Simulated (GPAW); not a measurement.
# Screening of a field by honeycomb GeSe monolayer, part 2 of 2

Aim: the dipole that a field along the normal induces in honeycomb GeSe monolayer.

GPAW 26.7.0; GPAW, PAW setups; layer in a repeated cell with vacuum, relaxation of atoms and in-plane cell (the session's first sound run).

So far. Step 4 (In a field): The dipole is now -0.0208 e Å, against 0.031 in the run without a field. Step 5 (Field on): The dipole is now 0.00491 e Å, against 0.031 in the run without a field.

### 8. Field on (continued)

Level of this step: GPAW, PAW setups; slab in vacuum (GPAW).

Electrostatic potential energy of an electron (without an applied field's), less the Fermi level, planar mean against z:

| z (Å) | electrostatic potential energy of an electron (without an applied field's), less the Fermi level, planar mean (eV) |
| --- | --- |
| 0 | 4.69 |
| 1 | 5.13 |
| 2 | 5.13 |
| 3 | 5.13 |
| 4 | 5.13 |
| 5 | 5.13 |
| 6 | 5.12 |
| 7 | 5.00 |
| 8 | 2.78 |
| 9 | -16.2 |
| 10 | -7.54 |
| 11 | -3.61 |
| 12 | 3.64 |
| 13 | 4.21 |
| 14 | 4.25 |
| 15 | 4.25 |
| 16 | 4.26 |
| 17 | 4.26 |
| 18 | 4.26 |
| 19 | 4.26 |

The dipole is now 0.0562 e Å, against 0.031 in the run without a field.

### 9. In a field

Contents of run.py:

```python
import json
import numpy as np
from ase import Atoms
from gpaw import GPAW, PW
from gpaw.external import ConstantElectricField

slab = Atoms(
    ['Se', 'Ge'],
    positions=[
        [1.83375, 1.05872, 9.00000],
        [0.00000, 2.11743, 10.44662]],
    cell=[[3.6675, 0.0, 0.0], [-1.83375, 3.17614, 0.0], [0.0, 0.0, 19.4466]],
    pbc=[True, True, False])

slab.calc = GPAW(mode=PW(400), xc='PBE', kpts={'size': (9, 9, 1), 'gamma': True},
                 occupations={'name': 'fermi-dirac', 'width': 0.05}, nbands='200%',
                 convergence={'density': 1e-05}, maxiter=200,
                 poissonsolver={'dipolelayer': 'xy'},
                 external=ConstantElectricField(0.2, [0, 0, 1]),
                 symmetry={'tolerance': 1e-3}, txt='slab.txt')
result = {}
energy = slab.get_potential_energy()
fermi = slab.calc.get_fermi_level()
v = slab.calc.get_electrostatic_potential().mean((0, 1)) - fermi
n = slab.calc.get_pseudo_density().mean((0, 1))
L = slab.cell[2, 2]
z = np.arange(len(v)) * L / len(v)
low, high = slab.positions[:, 2].min(), slab.positions[:, 2].max()
below, above = np.interp([low - 6.8, high + 6.8], z, v)
slopes = [np.interp(x, z, np.gradient(v, z)) for x in (low - 6.8, high + 6.8)]
eps = np.array([[slab.calc.get_eigenvalues(k, s) for k in range(len(slab.calc.get_ibz_k_points()))]
                for s in range(slab.calc.get_number_of_spins())]) - fermi
top, bottom = eps[eps < 0].max(), eps[eps > 0].min()
dipole = slab.get_dipole_moment()[2]
print(f'energy {energy:.4f} eV, Fermi level {fermi:.4f} eV, dipole {dipole:.5f} e A')
print(f'potential 6.8 A off the faces, from the Fermi level: lower {below:.4f} eV, upper {above:.4f} eV')
print(f'slope of the potential there: lower {slopes[0]:.5f}, upper {slopes[1]:.5f} eV/A')
print(f'nearest levels on the mesh: {top:.4f} and {bottom:.4f} eV')
print('magnetic moment', round(slab.get_magnetic_moment(), 3))
result.update(energy=energy, fermi=fermi, dipole=dipole, below=below, above=above, slopes=slopes, edges=[top, bottom],
              z=z.tolist(), v=v.tolist(), n=n.tolist(), positions=slab.positions.tolist(),
              forces=slab.get_forces(apply_constraint=False).tolist(), moments=slab.get_magnetic_moments().tolist())
json.dump(result, open('result.json', 'w'))
```

The run is started by

```bash
$ OMP_NUM_THREADS=1 OPENBLAS_NUM_THREADS=1 python run.py
```

What it wrote:

```text
energy -8.3820 eV, Fermi level -2.4557 eV, dipole 0.08185 e A
potential 6.8 A off the faces, from the Fermi level: lower 5.3082 eV, upper 4.0368 eV
slope of the potential there: lower -0.00011, upper 0.00010 eV/A
nearest levels on the mesh: -1.1456 and 1.1556 eV
magnetic moment 0.0
```

Run time: 27 s. Hardware: 1 thread of Arm Neoverse V2, shared host; peak memory 0.22 GiB.

The electrostatic potential energy of an electron (without an applied field's), less the Fermi level, planar mean by z:

| z (Å) | electrostatic potential energy of an electron (without an applied field's), less the Fermi level, planar mean (eV) |
| --- | --- |
| 0.0 | 4.67 |
| 0.5 | 5.31 |
| 1.0 | 5.31 |
| 1.5 | 5.31 |
| 2.0 | 5.31 |
| 2.5 | 5.31 |
| 3.0 | 5.31 |
| 3.5 | 5.31 |
| 4.0 | 5.31 |
| 4.5 | 5.31 |
| 5.0 | 5.31 |
| 5.5 | 5.31 |
| 6.0 | 5.30 |
| 6.5 | 5.27 |
| 7.0 | 5.17 |
| 7.5 | 4.74 |
| 8.0 | 2.92 |
| 8.5 | -4.30 |
| 9.0 | -16.1 |
| 9.5 | -7.29 |
| 10.0 | -7.58 |
| 10.5 | -13.2 |
| 11.0 | -3.74 |
| 11.5 | 1.79 |
| 12.0 | 3.44 |
| 12.5 | 3.88 |
| 13.0 | 3.99 |
| 13.5 | 4.03 |
| 14.0 | 4.03 |
| 14.5 | 4.04 |
| 15.0 | 4.04 |
| 15.5 | 4.04 |
| 16.0 | 4.04 |
| 16.5 | 4.04 |
| 17.0 | 4.04 |
| 17.5 | 4.04 |
| 18.0 | 4.04 |
| 18.5 | 4.04 |
| 19.0 | 4.04 |

The dipole is now 0.0818 e Å, against 0.031 in the run without a field.

### 10. Field on

Edit run.py of step 9 so:

```diff
@@ -18,3 +18,3 @@
                  poissonsolver={'dipolelayer': 'xy'},
-                 external=ConstantElectricField(0.2, [0, 0, 1]),
+                 external=ConstantElectricField(0.3, [0, 0, 1]),
                  symmetry={'tolerance': 1e-3}, txt='slab.txt')
```

What it wrote:

```text
energy -8.3915 eV, Fermi level -2.4391 eV, dipole 0.10744 e A
potential 6.8 A off the faces, from the Fermi level: lower 5.4892 eV, upper 3.8203 eV
slope of the potential there: lower -0.00012, upper 0.00010 eV/A
nearest levels on the mesh: -1.1540 and 1.1475 eV
magnetic moment 0.0
```

The job ended after 27 s (1 thread; peak memory 0.22 GiB).

The dipole is now 0.107 e Å, against 0.031 in the run without a field.

### 11. The series

The members are put on one axis.

This step: induced dipole against applied field (GPAW 26.7.0).

The dipole along the normal by field:

| field (V/Å) | dipole along the normal (e·Å) |
| --- | --- |
| -0.200 | -0.0208 |
| -0.100 | 0.00491 |
| -0.050 | 0.0178 |
| 0.000 | 0.0313 |
| 0.050 | 0.0434 |
| 0.100 | 0.0562 |
| 0.200 | 0.0818 |
| 0.300 | 0.107 |

### 12. Outcome

```json
{
  "work function, upper and lower face (Fermi level placed in the gap by the smearing)": "4.517 and 4.993 eV",
  "ionisation energy from the upper face (highest filled level on the mesh)": "5.61 eV",
  "electron affinity from the upper face (lowest empty Kohn-Sham level on the mesh)": "3.31 eV",
  "dipole along the normal": "0.0313 e Å",
  "induced dipole per field": "0.257 e Å per V/Å",
  "out-of-plane polarisability per area, α/(ε0 A)": "3.98 Å"
}
```

The field induces 0.257 e Å per V/Å, a polarisable thickness α/(ε0 A) of 3.98 Å beside 1.45 Å between the outermost nuclei. A perfect conductor would give the distance between its two image planes; a dielectric of thickness t gives t(1 - 1/ε). The two faces differ by 0.48 eV, the step that the slab's dipole makes (e p/(ε0 A) gives 0.49 eV), so the dipole layer is needed. The levels nearest the Fermi level on the mesh lie 2.30 eV apart, so the slab is gapped there: the smearing puts the Fermi level inside the gap, and from either face the ionisation energy is the work function plus 1.1 eV. Both are Kohn-Sham levels on the mesh, and semilocal gaps are too small, so the affinity tends to come out too large and the ionisation energy too small. The induced dipole is linear in the field over this range. The relaxation of atoms and cell ran in a fully periodic cell without the dipole layer, so the atoms of this polar layer felt a small spurious field. The layer's cell and atoms come from the relaxation; spin-orbit coupling and temperature are left out.

[Logs are printed without paths, hosts, clocks, repeated set-up lines and the standing remarks that a program may print on its own settings, such as how far it seeks lower states.]

[Hosts, paths, dates, database ids (printed as entryN), source tags and the programs' standing remarks are cut or masked in the printed files.]
